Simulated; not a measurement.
**Mo2N monolayer: phonon inputs changed**

Aim: a phonon run on Mo2N monolayer at the usual settings, then tests of other inputs against it.

Calculated with an electronic-structure code; DFT LDA, scalar-relativistic, plane waves, PAW; PAW set soft_1.

Report form: the programs' logs are mostly left out.

### Step 1. Starting point

The cell holds 3 atoms: 1 N and 2 Mo. Its edges and angles: a = 2.760 Å, b = 2.760 Å, c = 28.600 Å, α = 90.0°, β = 90.0°, γ = 120.0°. It derives from Mo2N. Vacuum lies along c.

As a file:

```
N Mo
1.0
     2.76032    0.00000    0.00000
    -1.38016    2.39051    0.00000
     0.00000    0.00000   28.60000
N Mo
1 2
Direct
  0.00000 0.00000 0.34965
  0.33333 0.66667 0.39748
  0.66667 0.33333 0.30182
```

### Step 2. Modes at Γ

The cell comes from relaxations at this level that are not shown. The zone centre comes first: it holds the modes that light can see, as far as symmetry allows. No field response is asked, since the mesh shows no gap.

Input file input.yaml:

```yaml
crystal:
  lattice:
    - [2.7603216515, 0.0, 0.0]
    - [-1.3801608257, 2.3905086728, 0.0]
    - [0.0, 0.0, 28.6]
  atoms:
    - { symbol: "N", position: [0.0, 0.0, 0.3496503497] }
    - { symbol: Mo, position: [0.3333333333, 0.6666666667, 0.3974762439] }
    - { symbol: Mo, position: [0.6666666667, 0.3333333333, 0.3018244554] }
  periodic: [true, true, false]
kpoints:
  mp_grid: { grid: [18, 18, 1] }
hamiltonian:
  xc: lda
  pseudopotentials: { kind: paw, paw: { folder: soft_1 }, xc_functional: pbe }
scf:
  occupations: { method: methfessel_paxton, width: 0.2 }
output:
  eigenvalues: true
phonons:
  method: dfpt
```

On the command line:

```bash
$ dft run input.yaml --threads 4 --pin off --max-ram 16384MiB --backend cpu --events-out ev --progress --plain --runs-dir out
```

The job ended after 72 s (4 threads of Arm Neoverse V2, shared host; peak memory 1.3 GiB).

This step gave:

| Item | Value |
| --- | --- |
| gap on the k-mesh | 0 eV |
| sum-rule residual before enforcement | 6.32e-5 eV/Å² |
| point group | -3m |
| area per atom | 2.2 Å² |
| highest optical mode at the zone centre (no LO-TO term) | 640.1 cm⁻¹ |
| lowest optical zone-centre mode | 134.5 cm⁻¹ |

Patterns of degenerate modes are one choice out of their space. Modes at Γ, with each element's share of the kinetic energy:

| mode | frequency (cm⁻¹) | symmetry | N % | Mo % |
| --- | --- | --- | --- | --- |
| 1 | 0.0 | acoustic | 7 | 93 |
| 2 | 0.0 | acoustic | 7 | 93 |
| 3 | 0.0 | acoustic | 7 | 93 |
| 4 | 134.5 | Eg | 0 | 100 |
| 5 | 134.5 | Eg | 0 | 100 |
| 6 | 188.3 | A1g | 0 | 100 |
| 7 | 296.2 | Eu | 93 | 7 |
| 8 | 296.2 | Eu | 93 | 7 |
| 9 | 640.1 | A2u | 93 | 7 |

Displacements in mode 4 (134.5 cm⁻¹), the largest set to 1:
```
N1   0.00  0.00  0.00
Mo2 -0.06  1.00  0.00
Mo3  0.06 -1.00  0.00
```

Displacements in mode 8 (296.2 cm⁻¹), the largest set to 1:
```
N1   0.00  1.00  0.00
Mo2  0.00 -0.07  0.00
Mo3  0.00 -0.07  0.00
```

Before it was imposed, the acoustic sum rule was missed by 6.3e-5 eV/Å². Small misses are needed for a sound result but don't prove that mesh and cutoff are converged. The lowest optical mode is real, 134 cm⁻¹.

### Step 3. Response at finite wavevector

Stability and thermal properties need the whole zone. Linear response on a 6×6×1 q mesh gives force constants as far as a supercell of that size would.

input.yaml: that of step 2 with these lines changed.

```diff
@@ -21 +21,10 @@
   method: dfpt
+  qmesh: [6, 6, 1]
+  temperatures: { t_max: 1000, t_step: 50 }
+  qpath:
+    path:
+      - [0.0, 0.0, 0.0]
+      - [0.5, 0.0, 0.0]
+      - [0.33333333, 0.33333333, 0.0]
+      - [0.0, 0.0, 0.0]
+    npoints: 10
```

Wall time 17 min (4 threads); peak memory 2.9 GiB.

Numbers from this step:

* sum-rule residual before enforcement: 1.25e-4 eV/Å²
* lowest frequency on the path: -18.66 cm⁻¹
* highest frequency on the path or at a solved wavevector: 640.1 cm⁻¹
* lowest mode on the q mesh (acoustic modes at Γ apart): -9.57 cm⁻¹

Frequencies (cm⁻¹) solved at each irreducible wavevector; negative means imaginary. Frequencies by wavevector, by row:

| q in reciprocal lattice units | star | mode 1 | mode 2 | mode 3 | mode 4 | mode 5 | mode 6 | mode 7 | mode 8 | mode 9 |
| --- | --- | --- | --- | --- | --- | --- | --- | --- | --- | --- |
| 0 0 0 | 1 | 0 | 0 | 0 | 134.5 | 134.5 | 188.3 | 296.2 | 296.2 | 640.1 |
| 0 0.1667 0 | 6 | 45.2 | 72.5 | 91.8 | 124.2 | 157.5 | 195.9 | 314.3 | 383.3 | 620.1 |
| 0 0.3333 0 | 6 | -9.6 | 123.7 | 155.4 | 159.8 | 198.4 | 239.3 | 353.6 | 531.8 | 593 |
| 0 -0.5 0 | 3 | 64.1 | 146.9 | 173.3 | 206.2 | 208.6 | 256.2 | 385.8 | 526.7 | 615.7 |
| 0.1667 0.1667 0 | 6 | 58.8 | 85.1 | 131.3 | 132.5 | 197.8 | 229.3 | 343.7 | 480.2 | 602.2 |
| 0.1667 0.3333 0 | 12 | 43.1 | 137.7 | 180.7 | 188.3 | 218.7 | 250.3 | 415.2 | 536 | 588 |
| 0.3333 0.3333 0 | 2 | 112.5 | 112.5 | 199.6 | 206.1 | 206.1 | 262 | 524.2 | 524.2 | 560.7 |

Symmetry leaves 7 wavevectors to solve. The lowest mode among them, the acoustic zeros apart, lies at q = (0, 0.333, 0) and is slightly imaginary, 9.6i cm⁻¹, too near zero to call. Between them the interpolated path dips to 19i cm⁻¹.

### Step 4. Test: a supercell key

The change under test: a supercell key. Against the base run the input also has no q mesh and a cap on SCF iterations.

This step: DFT LDA, scalar-relativistic, plane waves, PAW.

input.yaml, the sections that differ from step 3:

```yaml
scf:
  occupations: { method: methfessel_paxton, width: 0.2 }
  max_iter: 80
phonons:
  method: dfpt
  supercell: [2, 2, 2]
# crystal, kpoints, hamiltonian, output: as in step 3
```

The job ended after 0.02 s (4 threads; peak memory 0.033 GiB).

The input was rejected at the start.

The program's message: “Error: invalid value for `phonons.supercell`: set with method: dfpt — a finite-displacement knob: the key is read under method: fd alone, which displaces atoms in that supercell; dfpt displaces nothin …”

The fault put into the input: a supercell asked of linear response.

### Step 5. Test: a typed displacement of 0.08 Å

The change under test: a typed displacement of 0.08 Å. A short step drowns in force noise and a long one picks up anharmonic terms. Against the base run the input also has finite displacements, to which this key belongs, in place of linear response, in a 2×2×1 supercell.

This step: DFT LDA, scalar-relativistic, plane waves, PAW; PAW set soft_1.

input.yaml: that of step 4 with these lines changed.

```diff
@@ -17,3 +17,2 @@
   occupations: { method: methfessel_paxton, width: 0.2 }
-  max_iter: 80
 output:
@@ -21,3 +20,12 @@
 phonons:
-  method: dfpt
-  supercell: [2, 2, 2]
+  method: fd
+  supercell: [2, 2, 1]
+  temperatures: { t_max: 1000, t_step: 50 }
+  qpath:
+    path:
+      - [0.0, 0.0, 0.0]
+      - [0.5, 0.0, 0.0]
+      - [0.33333333, 0.33333333, 0.0]
+      - [0.0, 0.0, 0.0]
+    npoints: 10
+  amplitude: 0.08
```

Wall time 2.7 min (4 threads); peak memory 2.4 GiB.

Numbers from this step:

```
atoms in the supercell                                  : 12
sum-rule residual before enforcement                    : 0.1482 eV/Å²
lowest frequency on the path                            : 0 cm⁻¹
highest frequency on the path or at a solved wavevector : 641.5 cm⁻¹
mean frequency                                          : 269.7 cm⁻¹
highest optical mode at the zone centre (no LO-TO term) : 641.5 cm⁻¹
lowest optical zone-centre mode                         : 134.7 cm⁻¹
```

Patterns of degenerate modes are one choice out of their space. The modes at Γ (shares of kinetic energy by element, %):

| mode | frequency (cm⁻¹) | symmetry | N % | Mo % |
| --- | --- | --- | --- | --- |
| 1 | 0.0 | acoustic | 7 | 93 |
| 2 | 0.0 | acoustic | 7 | 93 |
| 3 | 0.0 | acoustic | 7 | 93 |
| 4 | 134.7 | Eg | 0 | 100 |
| 5 | 134.7 | Eg | 0 | 100 |
| 6 | 188.5 | A1g | 0 | 100 |
| 7 | 300.9 | Eu | 93 | 7 |
| 8 | 300.9 | Eu | 93 | 7 |
| 9 | 641.5 | A2u | 93 | 7 |

With finite displacements and a typed displacement of 0.08 Å in place of linear response, the modes at Γ move by up to 4.7 cm⁻¹.

### Step 6. Test: coarser exchange-correlation grid

The change under test: coarser exchange-correlation grid. A coarse grid for exchange and correlation breaks translation symmetry slightly, which shows in the acoustic modes. Against the base run the input also has a 2×2×1 q mesh.

input.yaml: that of step 5 with these lines changed.

```diff
@@ -20,4 +20,4 @@
 phonons:
-  method: fd
-  supercell: [2, 2, 1]
+  method: dfpt
+  qmesh: [2, 2, 1]
   temperatures: { t_max: 1000, t_step: 50 }
@@ -30,2 +30,3 @@
     npoints: 10
-  amplitude: 0.08
+basis:
+  xc_grid: 1
```

Elapsed: 2 min, on 4 threads; peak memory 1.1 GiB; 7.6 min of CPU time.

This step gave:

```yaml
sum_rule_residual_before_enforcement: 0.007821 eV/Å²
highest_frequency_on_the_path_or_at_a_solved_wavevector: 640.1 cm⁻¹
mean_frequency: 269.1 cm⁻¹
highest_optical_mode_at_the_zone_centre_no_lo_to_term: 640.1 cm⁻¹
lowest_optical_zone_centre_mode: 134.5 cm⁻¹
lowest_mode_on_the_q_mesh_acoustic_modes_at_gamma_apart: 64.14 cm⁻¹
edges_of_the_widest_gap_between_branches_on_path_and_mesh: 256.2, 296.2 cm⁻¹
```

Frequencies (cm⁻¹) solved at each irreducible wavevector; negative means imaginary. Frequencies by wavevector, by row:

| q in reciprocal lattice units | star | mode 1 | mode 2 | mode 3 | mode 4 | mode 5 | mode 6 | mode 7 | mode 8 | mode 9 |
| --- | --- | --- | --- | --- | --- | --- | --- | --- | --- | --- |
| 0 0 0 | 1 | 0 | 0 | 0 | 134.5 | 134.5 | 188.3 | 296.2 | 296.2 | 640.1 |
| 0 -0.5 0 | 3 | 64.1 | 146.9 | 173.3 | 206.2 | 208.6 | 256.2 | 385.8 | 526.8 | 615.7 |

Patterns of degenerate modes are one choice out of their space. The modes at Γ (shares of kinetic energy by element, %):

(Unchanged from step 2.)

With coarser exchange-correlation grid the modes at Γ move by less than 0.1 cm⁻¹.

### Step 7. What came out

| Item | Value |
| --- | --- |
| highest optical mode at the zone centre (no LO-TO term), base | 640 cm⁻¹ |
| lowest optical zone-centre mode, base | 134 cm⁻¹ |
| highest optical mode at the zone centre (no LO-TO term), a typed displacement of 0.08 Å | 642 cm⁻¹ |
| lowest optical zone-centre mode, a typed displacement of 0.08 Å | 135 cm⁻¹ |
| highest optical mode at the zone centre (no LO-TO term), coarser exchange-correlation grid | 640 cm⁻¹ |
| lowest optical zone-centre mode, coarser exchange-correlation grid | 134 cm⁻¹ |

**Reading.** Of the tests that ran, the largest move (4.7 cm⁻¹) comes with a typed displacement of 0.08 Å. With a supercell key the run was refused at the start: a supercell asked of linear response. With finite displacements and a typed displacement of 0.08 Å in place of linear response, the modes at Γ move by up to 4.7 cm⁻¹. With coarser exchange-correlation grid the modes at Γ move by less than 0.1 cm⁻¹. With no gap, or one that is small against the smearing, the frequencies hang on the k mesh and the smearing, most of all near Kohn anomalies. The phonon runs are without spin polarisation, although the cell has an odd electron count. In a sheet or slab the interpolated bending branch near Γ is rough, since the rotational sum rule isn't imposed. The PAW files were made for PBE and serve the other functionals too. A phonon run warned that its eigensolver left some bands unconverged in a pass. The starting cell was built on a prototype and not taken from a measurement. These are harmonic frequencies at zero temperature: anharmonic shifts, linewidths and thermal expansion are left out.

[Logs are printed without paths, hosts, clocks, repeated set-up lines and the standing remarks that a program may print on its own settings, such as how far it seeks lower states.]

[Hosts, paths, dates, database ids (printed as entryN), source tags and the programs' standing remarks are cut or masked in the printed files.]
